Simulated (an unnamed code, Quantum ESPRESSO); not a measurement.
# H-GeGe-H chair, 1 layer: the energy at a withheld member of a series

Method. Quantum ESPRESSO 7.5, PBE, GBRV ultrasoft. Cell and atoms are first relaxed; each strained cell is then held and the atoms relax in it. A periodic run with 15 Å of vacuum in the starting cell gives the vacuum levels, and bands follow along a path. The series steps biaxial strain. Energies count from the lowest.

```
biaxial strain  energy (eV)
          -4 %       0.0937
          -3 %       0.0522
          -2 %       0.0232
          -1 %       0.0061
           0 %       0.0000
           2 %       0.0180
           3 %       0.0406
           4 %       0.0713
```

One more run was made and is withheld. What is the energy at 1 %?

**Worked estimate.** The rows at 0 % and 2 % give a slope of (0.0180 − (0.0000))/(2 − (0)) = 0.009, so a straight line gives 0.0090 eV. A parabola through these and the row at -1 % gives 0.0040 eV.

**Check.** 0.0042 eV. The line misses by +0.0048 and the parabola by −0.0002 eV. The parabola does better.

Caveats: Semilocal gaps are too small; the 1×1 cell can't ripple over many cells under compression as a free sheet would. No spin-orbit coupling.

Measured cost of this study's runs, whether or not they are used above (PBE, GeH, 4 atoms), all on 4 MPI ranks of Arm Neoverse V1, shared host:

| program | run | k-mesh | cutoff | runs | wall time |
| --- | --- | --- | --- | --- | --- |
| Quantum ESPRESSO's pw.x | relaxation of atoms | 12×12×1 | 50 Ry | 9 | 26 s to 2.5 min each |
| Quantum ESPRESSO's pw.x | SCF | 12×12×1 | 40 Ry | 9 | 15 to 20 s each |
| Quantum ESPRESSO's pp.x | post-processing | – | – | 9 | 0.9 to 0.91 s each |
| Quantum ESPRESSO's pw.x | bands at fixed density | – | 40 Ry | 9 | 13 to 17 s each |

Each time is that of one step. Some steps read the files of earlier runs, which need not all be listed here.

[Logs are printed without paths, hosts, clocks, repeated set-up lines and the standing remarks that a program may print on its own settings, such as how far it seeks lower states.]
